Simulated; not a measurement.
**Cr wire along [111], 3 atoms a period: bands by functional and under strain**

What gap, if any, does the Cr wire along [111], 3 atoms a period have, and how does it change with the functional and under strain?

Method: DFT PBE, plane waves, PAW; relaxation of a wire's period, in the first sound run; inputs show where later runs differ.

Report form: the programs' logs are mostly left out.

**1. The structure**

The cell holds 3 atoms: 3 Cr. Cell: a = 8.815 Å, b = 9.127 Å, c = 2.468 Å, α = 90.0°, β = 90.0°, γ = 90.0°. Vacuum lies along a and b. The structure's axis is c.

**2. The relaxed wire**

Band widths follow the bond lengths, so the wire is relaxed first. The atoms and the third cell vector are free; the box across stays fixed as vacuum. Moments are seeded so that a magnetic state can form if it lies lower. A Fermi-Dirac smearing is set since the result may be a metal. The pressure printed is a third of the stress's trace over the whole box, vacuum included; only the stress along the axis is relaxed.

Contents of input.yaml:

```yaml
crystal:
  lattice:
    - [8.815, 0.0, 0.0]
    - [0.0, 9.127, 0.0]
    - [0.0, 0.0, 2.4681724008]
  atoms:
    - { symbol: Cr, position: [0.385706183, 0.372521091, 0.0], spin: 4.0 }
    - { symbol: Cr, position: [0.385706183, 0.62748058, 0.333333333], spin: 4.0 }
    - { symbol: Cr, position: [0.614322669, 0.500000836, 0.666666667], spin: 4.0 }
magnetization:
  spin_polarized: true
kpoints:
  mp_grid: { grid: [1, 1, 33] }
scf:
  occupations: { method: fermi_dirac, width: 0.05 }
hamiltonian:
  xc: pbe
relax:
  cell: { fix: [a, b, alpha, beta, gamma] }
  max_steps: 60
```

On the command line:

```bash
> dft run input.yaml --threads 8 --pin off --max-ram 16384MiB --backend cpu --events-out ev --progress --plain --runs-dir out
```

Run time: 46 s. Hardware: 8 threads of Arm Neoverse V2, shared host; peak memory 0.7 GiB.

Relaxation path:

| step | energy less that of the first step (eV) | largest force component (eV/Å) | pressure (GPa) | volume (Å³) |
| --- | --- | --- | --- | --- |
| 1 | 0.0000 | 2.3554 | -4.69 | 198.58 |
| 2 | -0.8199 | 0.9994 | -1.57 | 190.69 |
| 3 | -0.8662 | 0.8464 | 1.63 | 188.45 |
| 4 | -0.9134 | 0.0872 | 0.09 | 190.09 |
| 5 | -0.9804 | 0.5007 | 0.68 | 191.38 |
| 6 | -1.0074 | 0.2758 | 0.39 | 193.06 |
| 7 | -1.0651 | 0.2837 | -0.28 | 201.17 |
| 8 | -1.0701 | 0.1339 | -0.09 | 200.49 |
| 9 | -1.0716 | 0.0524 | 0.09 | 201.15 |
| 10 | -1.0717 | 0.0079 | 0.05 | 201.13 |
| 11* | -1.0719 | 0.0079 | 0.06 | 201.13 |

Relaxation steps marked * repeat the geometry before them on a plane-wave basis chosen anew for their cell, so energy and pressure can jump there.

The run keeps the 2 symmetry operations that it works with, so distortions that break them were not tested.

| cell as run | before | after | change |
| --- | --- | --- | --- |
| c (Å) | 2.468 | 2.500 | +1.3 % |

The atoms that moved most (Å, along periodic axes as changes of fractional coordinates times the final cell, across vacuum about the mean position):

| atom | dx | dy | dz | length |
| --- | --- | --- | --- | --- |
| Cr1 | 0.032 | 0.239 | 0.090 | 0.257 |
| Cr2 | 0.032 | -0.239 | -0.090 | 0.257 |
| Cr3 | -0.063 | 0.000 | 0.000 | 0.063 |

Final coordinates:

```xyz
3
Lattice="8.8150 0.0000 0.0000 0.0000 9.1270 0.0000 0.0000 0.0000 2.4999" Properties=species:S:1:pos:R:3
Cr    3.4316    3.6386    0.0902
Cr    3.4316    5.4884    0.7431
Cr    5.3520    4.5635    1.6666
```

Numbers from this step:

| Property | Result |
| --- | --- |
| energy at zero smearing | -10126.2847 eV |
| total moment | 0.7970 μB |
| absolute moment | 4.761 μB |
| cell length along the wire | 2.500 Å |

Site moment by atom:

| atom | site moment (μB) |
| --- | --- |
| Cr1 | -0.66 |
| Cr2 | -0.66 |
| Cr3 | 2.12 |

The cell's length comes to 2.500 Å with an absolute moment of 4.76 μB a cell.

**3. Bands of the perfect wire**

This step: DFT PBE, plane waves, PAW; channels and complex bands of a perfect wire.

At the relaxed period the Bloch states of the perfect wire are found at each energy: those that move forward count the open channels, and those that decay describe how a disturbance dies away inside the wire itself. An energy step of 0.035 eV is under the 0.039 eV that the program asks for its thermal average at 300 K.

Contents of input.yaml:

```yaml
crystal:
  lattice:
    - [8.815, 0.0, 0.0]
    - [0.0, 9.127, 0.0]
    - [0.0, 0.0, 2.4999174772]
  atoms:
    - { symbol: Cr, position: [0.389293868, 0.398664225, 0.036090485], spin: -0.66 }
    - { symbol: Cr, position: [0.389293868, 0.601335775, 0.297242849], spin: -0.66 }
    - { symbol: Cr, position: [0.607147299, 0.5, 0.666666667], spin: 2.12 }
magnetization:
  spin_polarized: true
kpoints:
  mp_grid: { grid: [1, 1, 33] }
  band_path: { path: ["Γ", Z], npoints: 50 }
scf:
  occupations: { method: fermi_dirac, width: 0.05 }
hamiltonian:
  xc: pbe
output:
  transmission:
    e_range: [-2, 2]
    de: 0.035
    kmesh: [1, 1]
    reduced_basis: true
    leads: [[0, 0]]
  dos: { e_range: [-5, 4] }
  write_potential: true
  write_density: true
  volumetric_format: npy
  elf: true
```

It took 98 s on 8 threads; peak memory 1.8 GiB.

Numbers from this step:

| Quantity | Value |
| --- | --- |
| total moment | 0.7971 μB |
| channels at the energy nearest the Fermi level, spin up | 3 |
| channels at the energy nearest the Fermi level, spin down | 2 |
| conductance of the lead as this run defines it | 2.540 G₀ |
| band gap | 0 eV |

Open channels of the lead against energy, zero at the Fermi level:

| energy (eV) | spin up | spin down |
| --- | --- | --- |
| -2.00 | 3 | 4 |
| -1.90 | 4 | 4 |
| -1.79 | 3 | 1 |
| -1.69 | 3 | 1 |
| -1.58 | 4 | 1 |
| -1.48 | 3 | 4 |
| -1.37 | 2 | 2 |
| -1.23 | 3 | 2 |
| -1.12 | 3 | 2 |
| -1.02 | 3 | 2 |
| -0.92 | 3 | 2 |
| -0.81 | 5 | 2 |
| -0.70 | 5 | 2 |
| -0.60 | 4 | 7 |
| -0.49 | 4 | 5 |
| -0.39 | 2 | 4 |
| -0.28 | 2 | 4 |
| -0.18 | 2 | 3 |
| -0.07 | 2 | 3 |
| -0.01 | 3 | 2 |
| 0.07 | 3 | 3 |
| 0.17 | 3 | 2 |
| 0.28 | 5 | 2 |
| 0.38 | 5 | 4 |
| 0.48 | 2 | 2 |
| 0.59 | 6 | 4 |
| 0.69 | 4 | 4 |
| 0.80 | 4 | 5 |
| 0.91 | 3 | 3 |
| 1.01 | 3 | 3 |
| 1.11 | 2 | 3 |
| 1.22 | 3 | 5 |
| 1.36 | 4 | 3 |
| 1.47 | 4 | 4 |
| 1.57 | 3 | 6 |
| 1.68 | 3 | 6 |
| 1.78 | 3 | 5 |
| 1.89 | 5 | 4 |
| 1.99 | 4 | 6 |

Spin up; the slowest values at each energy, most degenerate partners merged, listed up to 1.5 1/Å. Im kz of the slowest decaying states against energy, zero at the Fermi level:

| energy (eV) | decay 1 (Å⁻¹) | decay 2 (Å⁻¹) | decay 3 (Å⁻¹) | decay 4 (Å⁻¹) |
| --- | --- | --- | --- | --- |
| -2.000 | 0.227 | 0.271 | 0.439 | 0.538 |
| -1.790 | 0.0711 | 0.236 | 0.394 | 0.446 |
| -1.615 | 0.115 | 0.324 | 0.333 | 0.464 |
| -1.405 | 0.0293 | 0.0488 | 0.140 | 0.335 |
| -1.195 | 0.264 | 0.367 | 0.525 | 0.532 |
| -0.985 | 0.130 | 0.275 | 0.366 | 0.567 |
| -0.810 | 0.314 | 0.352 | 0.589 | 0.590 |
| -0.600 | 0.0979 | 0.246 | 0.325 | 0.351 |
| -0.390 | 0.0374 | 0.143 | 0.283 | 0.370 |
| -0.215 | 0.0444 | 0.220 | 0.249 | 0.346 |
| -0.005 | 0.131 | 0.293 | 0.305 | 0.358 |
| 0.205 | 0.0678 | 0.230 | 0.328 | 0.500 |
| 0.415 | 0.0293 | 0.138 | 0.290 | 0.561 |
| 0.590 | 0.171 | 0.262 | 0.593 | 0.619 |
| 0.800 | 0.175 | 0.205 | 0.265 | 0.313 |
| 1.010 | 0.192 | 0.229 | 0.283 | 0.302 |
| 1.185 | 0.0236 | 0.180 | 0.184 | 0.262 |
| 1.395 | 0.121 | 0.267 | 0.271 | 0.376 |
| 1.605 | 0.0780 | 0.222 | 0.257 | 0.325 |
| 1.815 | 0.0771 | 0.124 | 0.272 | 0.303 |

Spin down; the slowest values at each energy, most degenerate partners merged, listed up to 1.5 1/Å. Im kz of the slowest decaying states against energy, zero at the Fermi level:

| energy (eV) | decay 1 (Å⁻¹) | decay 2 (Å⁻¹) | decay 3 (Å⁻¹) | decay 4 (Å⁻¹) |
| --- | --- | --- | --- | --- |
| -2.000 | 0.178 | 0.515 | 0.619 | 0.649 |
| -1.790 | 0.0351 | 0.257 | 0.440 | 0.489 |
| -1.615 | 0.279 | 0.327 | 0.503 | 0.548 |
| -1.405 | 0.103 | 0.267 | 0.403 | 0.520 |
| -1.195 | 0.191 | 0.228 | 0.234 | 0.443 |
| -0.985 | 0.0359 | 0.183 | 0.222 | 0.331 |
| -0.810 | 0.0951 | 0.172 | 0.216 | 0.354 |
| -0.600 | 0.448 | 0.477 | 0.671 | 0.839 |
| -0.390 | 0.0742 | 0.220 | 0.438 | 0.510 |
| -0.215 | 0.0418 | 0.162 | 0.348 | 0.415 |
| -0.005 | 0.0131 | 0.171 | 0.232 | 0.393 |
| 0.205 | 0.124 | 0.174 | 0.331 | 0.366 |
| 0.415 | 0.0408 | 0.304 | 0.326 | 0.376 |
| 0.590 | 0.273 | 0.342 | 0.363 | 0.390 |
| 0.800 | 0.205 | 0.292 | 0.450 | 0.476 |
| 1.010 | 0.126 | 0.139 | 0.184 | 0.332 |
| 1.185 | 0.0131 | 0.0816 | 0.170 | 0.175 |
| 1.395 | 0.0360 | 0.0967 | 0.224 | 0.253 |
| 1.605 | 0.0879 | 0.345 | 0.394 | 0.628 |
| 1.815 | 0.0972 | 0.151 | 0.316 | 0.403 |

The electronic bands at the labelled points (eV, zero at the Fermi level):

| point | up 20 | up 21 | up 22 | up 23 | down 19 | down 20 | down 21 | down 22 |
| --- | --- | --- | --- | --- | --- | --- | --- | --- |
| Γ | -0.61 | -0.27 | -0.19 | -0.01 | -0.69 | -0.23 | -0.04 | 0.01 |
| halfway | -1.15 | -0.64 | -0.07 | 0.27 | -0.97 | -0.60 | -0.51 | 0.55 |
| Z | -0.47 | 0.41 | 0.62 | 1.07 | -0.49 | 0.08 | 0.87 | 1.17 |

Spin density in the cb plane at fractional x = 0.389, with atoms of Cr within 0.2 Å of it.

Values in e/Å³, 24 rows by 13 columns, each cell a mean:
```
 0.0  0.0  0.0  0.0  0.0  0.0  0.0  0.0  0.0  0.0  0.0  0.0  0.0
 0.0  0.0  0.0  0.0  0.0  0.0  0.0  0.0  0.0  0.0  0.0  0.0  0.0
 0.0  0.0  0.0  0.0  0.0  0.0  0.0  0.0  0.0  0.0  0.0  0.0  0.0
 0.0  0.0  0.0  0.0  0.0  0.0  0.0  0.0  0.0  0.0  0.0  0.0  0.0
 0.0  0.0  0.0  0.0  0.0  0.0  0.0  0.0  0.0  0.0  0.0  0.0  0.0
 0.0  0.0  0.0  0.0  0.0  0.0  0.0  0.0  0.0  0.0  0.0  0.0  0.0
-0.1 -0.1 -0.1  0.0  0.0  0.0  0.0  0.0  0.0  0.0  0.0  0.0  0.0
-0.1 -0.1 -0.2 -0.2 -0.1  0.0  0.0  0.0  0.0  0.0  0.0 -0.1 -0.1
-0.1 -0.3 -0.5 -0.6 -0.6 -0.4 -0.2 -0.1 -0.1 -0.1 -0.1 -0.1 -0.1
-0.1 -0.2 -0.5 -0.9 -1.1 -0.9 -0.5 -0.2 -0.1  0.0  0.0  0.0  0.0
 0.0  0.0 -0.1 -0.2 -0.4 -0.5 -0.4 -0.2  0.0  0.0  0.0  0.0  0.0
 0.0  0.0  0.0  0.0  0.0 -0.1 -0.1  0.0  0.0  0.0  0.0  0.0  0.0
-0.2 -0.1  0.0  0.0  0.0  0.0  0.0  0.0  0.0  0.0 -0.1 -0.2 -0.2
-0.8 -0.7 -0.4 -0.2 -0.1  0.0  0.0  0.0  0.0  0.0 -0.1 -0.4 -0.7
-0.9 -1.0 -0.7 -0.4 -0.1 -0.1  0.0  0.0  0.0 -0.1 -0.1 -0.2 -0.6
-0.2 -0.3 -0.3 -0.3 -0.1 -0.1 -0.1 -0.1  0.0  0.0  0.0  0.0 -0.1
 0.0 -0.1 -0.1 -0.1 -0.1 -0.1 -0.1  0.0  0.0  0.0  0.0  0.0  0.0
 0.0  0.0  0.0  0.0  0.0  0.0  0.0  0.0  0.0  0.0  0.0  0.0  0.0
 0.0  0.0  0.0  0.0  0.0  0.0  0.0  0.0  0.0  0.0  0.0  0.0  0.0
 0.0  0.0  0.0  0.0  0.0  0.0  0.0  0.0  0.0  0.0  0.0  0.0  0.0
 0.0  0.0  0.0  0.0  0.0  0.0  0.0  0.0  0.0  0.0  0.0  0.0  0.0
 0.0  0.0  0.0  0.0  0.0  0.0  0.0  0.0  0.0  0.0  0.0  0.0  0.0
 0.0  0.0  0.0  0.0  0.0  0.0  0.0  0.0  0.0  0.0  0.0  0.0  0.0
 0.0  0.0  0.0  0.0  0.0  0.0  0.0  0.0  0.0  0.0  0.0  0.0  0.0
```
Columns run along c (2.5 Å), rows up along b (9.1 Å). Atoms in or near the plane, at fractional coordinates: Cr at (0.04, 0.40), Cr at (0.30, 0.60).

Valence density in the cb plane at fractional x = 0.389, with atoms of Cr within 0.2 Å of it. It is the smooth field of the valence electrons, not physical close to the nuclei.

Values in e/Å³, 24 rows by 13 columns, each cell a mean:
```
 0  0  0  0  0  0  0  0  0  0  0  0  0
 0  0  0  0  0  0  0  0  0  0  0  0  0
 0  0  0  0  0  0  0  0  0  0  0  0  0
 0  0  0  0  0  0  0  0  0  0  0  0  0
 0  0  0  0  0  0  0  0  0  0  0  0  0
 0  0  0  0  0  0  0  0  0  0  0  0  0
 0  0  0  0  0  0  0  0  0  0  0  0  0
 0  1  1  2  3  2  1  1  0  0  0  0  0
 1  3  7 12 13 11  6  2  1  0  0  0  0
 1  4 10 17 20 15  8  3  1  0  0  0  1
 1  2  5  7  8  6  4  1  1  0  0  0  1
 1  1  1  1  1  1  1  0  0  0  0  0  1
 3  4  3  1  1  1  0  0  0  0  1  1  2
15 15 10  5  2  1  0  0  0  1  2  5 10
18 18 12  6  2  1  0  0  0  1  2  6 13
 7  6  4  2  1  0  0  0  0  0  1  2  5
 1  1  1  0  0  0  0  0  0  0  0  0  1
 0  0  0  0  0  0  0  0  0  0  0  0  0
 0  0  0  0  0  0  0  0  0  0  0  0  0
 0  0  0  0  0  0  0  0  0  0  0  0  0
 0  0  0  0  0  0  0  0  0  0  0  0  0
 0  0  0  0  0  0  0  0  0  0  0  0  0
 0  0  0  0  0  0  0  0  0  0  0  0  0
 0  0  0  0  0  0  0  0  0  0  0  0  0
```
Columns run along c (2.5 Å), rows up along b (9.1 Å). Atoms in or near the plane, at fractional coordinates: Cr at (0.04, 0.40), Cr at (0.30, 0.60).

Electrostatic potential energy in the cb plane at fractional x = 0.389, with atoms of Cr within 0.2 Å of it. With pseudopotentials it is smooth inside the atoms' cores, unlike the true potential.

Values in eV, 24 rows by 13 columns, each cell a mean:
```
  4   4   4   4   4   4   4   4   4   4   4   4   4
  4   4   4   4   4   4   4   4   4   4   4   4   4
  4   4   4   4   4   4   4   4   4   4   4   4   4
  4   4   4   4   4   4   4   4   4   4   4   4   4
  3   3   3   3   3   3   3   3   3   4   4   4   3
  2   1   1   1   1   1   1   2   2   3   3   3   3
 -1  -3  -5  -7  -7  -6  -4  -2   0   1   2   1   1
 -8 -17 -24 -29 -29 -27 -22 -14  -6  -2  -1  -1  -3
-21 -33 -39 -40 -39 -39 -38 -31 -18  -6  -3  -3  -9
-26 -37 -40 -40 -39 -40 -40 -35 -22  -8  -3  -4 -11
-17 -29 -36 -38 -39 -38 -34 -26 -13  -4  -2  -3  -7
-11 -16 -20 -22 -21 -19 -13  -7  -3  -2  -2  -4  -8
-33 -33 -30 -24 -14  -7  -3  -2  -2  -5 -13 -23 -30
-40 -40 -40 -37 -28 -13  -4  -3  -4 -14 -28 -37 -40
-39 -39 -40 -38 -30 -15  -5  -3  -5 -16 -31 -39 -40
-37 -37 -35 -29 -19  -8  -3  -2  -3  -8 -19 -29 -35
-16 -17 -14  -9  -5  -2   0   1   0  -2  -5  -9 -14
 -2  -2  -1   0   1   2   2   2   2   2   1   0  -1
  2   2   2   2   3   3   3   3   3   3   3   2   2
  3   3   3   3   4   4   4   4   4   4   4   3   3
  4   4   4   4   4   4   4   4   4   4   4   4   4
  4   4   4   4   4   4   4   4   4   4   4   4   4
  4   4   4   4   4   4   4   4   4   4   4   4   4
  4   4   4   4   4   4   4   4   4   4   4   4   4
```
Columns run along c (2.5 Å; values clipped at the 3rd and 97th percentile), rows up along b (9.1 Å). Atoms in or near the plane, at fractional coordinates: Cr at (0.04, 0.40), Cr at (0.30, 0.60).

By hand: the program gives 2.4458 × 10^14 S/m² over the cell's cross-section of 80.45 Å² = 8.045 × 10^-19 m², so one cell conducts 1.968 × 10^-4 S. Divided by G0 = 2e²/h = 7.748 × 10^-5 S this is 2.54 G0, a resistance of 5.08 kΩ.

At the computed energy nearest the Fermi level there are 3 spin-up and 2 spin-down channels, and the thermal average gives 2.54 G₀.

**4. Another level of theory, level LDA, cutoff 420 eV**

This step: DFT LDA, plane waves, PAW; bands of a perfect wire at the PBE geometry.

The atoms stay at the PBE geometry and the functional changes. At fixed atoms LDA and the gradient-corrected functionals usually give like bands; this run checks that. Against the first PBE run of this kind, the mesh along the wire has 25 points against 33.

input.yaml, the sections that differ from step 3:

```yaml
kpoints:
  mp_grid: { grid: [1, 1, 25] }
  band_path: { path: ["Γ", Z], npoints: 50 }
hamiltonian:
  xc: lda
# crystal, magnetization, scf: as in step 3
# output: removed
```

The job ended after 5.3 s (8 threads; peak memory 0.73 GiB).

Numbers from this step:

```yaml
energy_at_zero_smearing: -9961.0371 eV
total_moment: 0.9519 μB
absolute_moment: 3.856 μB
```

Electronic bands along the path, in eV, zero at the Fermi level:

| point | up 20 | up 21 | up 22 | up 23 | down 19 | down 20 | down 21 | down 22 |
| --- | --- | --- | --- | --- | --- | --- | --- | --- |
| Γ | -0.56 | -0.29 | -0.17 | 0.02 | -0.71 | -0.08 | -0.08 | 0.01 |
| halfway | -1.12 | -0.64 | -0.16 | 0.16 | -0.93 | -0.51 | -0.44 | 0.37 |
| Z | -0.30 | 0.30 | 0.59 | 0.91 | -0.39 | 0.16 | 0.91 | 1.08 |

Site moment by atom:

| atom | site moment (μB) |
| --- | --- |
| Cr1 | -0.50 |
| Cr2 | -0.50 |
| Cr3 | 1.85 |

Bands cross the Fermi level, as under PBE at the relaxed period, with an absolute moment of 3.86 μB a cell.

**5. Levels at the same atoms, level PBEsol, cutoff 420 eV**

This step: DFT PBEsol, plane waves, PAW; bands of a perfect wire at the PBE geometry.

input.yaml: that of step 4 with these lines changed.

```diff
@@ -17,2 +17,2 @@
 hamiltonian:
-  xc: lda
+  xc: pbesol
```

It took 5.7 s on 8 threads; peak memory 0.73 GiB; 41 s of CPU time.

Electronic bands along the path, in eV, zero at the Fermi level:

| point | up 20 | up 21 | up 22 | up 23 | down 19 | down 20 | down 21 | down 22 |
| --- | --- | --- | --- | --- | --- | --- | --- | --- |
| Γ | -0.60 | -0.28 | -0.19 | 0.00 | -0.70 | -0.20 | -0.03 | 0.02 |
| halfway | -1.16 | -0.64 | -0.08 | 0.25 | -0.96 | -0.59 | -0.50 | 0.54 |
| Z | -0.44 | 0.38 | 0.60 | 1.04 | -0.47 | 0.09 | 0.88 | 1.15 |

Bands cross the Fermi level, as under PBE at the relaxed period, with an absolute moment of 4.67 μB a cell.

Between step 4 and this run (PBEsol PBE) the value for the absolute moment moves from 3.86 μB to 4.67 μB (+21 %).

**6. Another level of theory, level r2SCAN, cutoff 500 eV**

This step: DFT r2SCAN, plane waves, PAW; bands of a perfect wire at the PBE geometry.

The atoms stay at the PBE geometry and the functional changes. r2SCAN also reads the kinetic-energy density; it often gives larger moments and wider gaps than PBE, at a higher cost. Against the first PBE run of this kind, the cutoff is 500 eV against 420 and the mesh along the wire has 25 points against 33.

input.yaml: that of step 5 with these lines changed.

```diff
@@ -17,2 +17,2 @@
 hamiltonian:
-  xc: pbesol
+  xc: r2scan
```

The job ended after 58 s (8 threads; peak memory 1.2 GiB).

Bands cross the Fermi level, as under PBE at the relaxed period, with an absolute moment of 7.11 μB a cell.

For the absolute moment, step 4 gave 3.86 μB; this run, with r2SCAN PBE and cutoff 500 eV, gives 7.11 μB (+84 %).

**7. Another level of theory, level PBE, no spin, cutoff 420 eV**

This step: DFT PBE, plane waves, PAW; bands of a perfect wire at the PBE geometry.

The same atoms without spin show what the magnetic order does to the bands. Against the first PBE run of this kind, the mesh along the wire has 25 points against 33.

input.yaml, the sections that differ from step 6:

```yaml
crystal:
  lattice:
    - [8.815, 0.0, 0.0]
    - [0.0, 9.127, 0.0]
    - [0.0, 0.0, 2.4999174772]
  atoms:
    - { symbol: Cr, position: [0.389293868, 0.398664225, 0.036090485] }
    - { symbol: Cr, position: [0.389293868, 0.601335775, 0.297242849] }
    - { symbol: Cr, position: [0.607147299, 0.5, 0.666666667] }
hamiltonian:
  xc: pbe
# kpoints, scf: as in step 6
# magnetization: removed
```

The job ended after 2.1 s (8 threads; peak memory 0.6 GiB).

Bands cross the Fermi level, as under PBE at the relaxed period.

(Part 1 of 2 ends here.)

[Logs are printed without paths, hosts, clocks, repeated set-up lines and the standing remarks that a program may print on its own settings, such as how far it seeks lower states.]

[Hosts, paths, dates, database ids (printed as entryN), source tags and the programs' standing remarks are cut or masked in the printed files.]
